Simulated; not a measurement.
Computed results, one entry a study.

## Current across vacuum gaps: Nb(100) / 4.0 Å vacuum / Nb(100) and others

The cell holds 30 atoms: 30 Nb. Its edges and angles: a = 3.306 Å, b = 3.306 Å, c = 64.288 Å, α = 90.0°, β = 90.0°, γ = 90.0°. It derives from Nb. Regions: left lead, 15 atoms (15 Nb); right lead, 15 atoms (15 Nb). Vacuum lies along c.

```yaml
method: plane-wave DFT, PBE, PAW files; density and current solved under bias between two reservoirs (Landauer), atoms on ideal sites; PAW set soft_1 (and 2 further levels or steps)
program: unnamed code
settings_of_one_run: cutoff 420 eV, 6×6×1 k-mesh, Fermi-Dirac occupations, smearing width 0.1 eV, left face Nb(100), right face Nb(100), gap 4 A, plane to plane, PAW set soft 1
cost: 2 runs, 47 min in all on 4 threads of Arm Neoverse V1, shared host (the runs of this entry)
notes: The program’s warnings: xc potential rough in thin density. That is far under a work function; overlap of the surface potentials can’t be assumed to explain it, and resonant states of the two faces may carry the current.
i_v_at_0p4_v_gap_4_a: 0.4231 G0 per cell
i_v_at_0p4_v_gap_5p5_a: 0.1403 G0 per cell
decay_constant_beta_between_the_two_widest_gaps: 0.736 Å⁻¹
apparent_barrier_2beta_2_8m_from_the_widest_gaps: 0.516 eV
```

Between the two widest gaps the current (at 0.4 V) falls by a factor of 2.1 per ångström (β = 0.74 Å⁻¹), an apparent barrier of 0.52 eV. The gaps are counted from plane to plane of nuclei.

[Logs are printed without paths, hosts, clocks, repeated set-up lines and the standing remarks that a program may print on its own settings, such as how far it seeks lower states.]

[Hosts, paths, dates, database ids (printed as entryN), source tags and the programs' standing remarks are cut or masked in the printed files.]
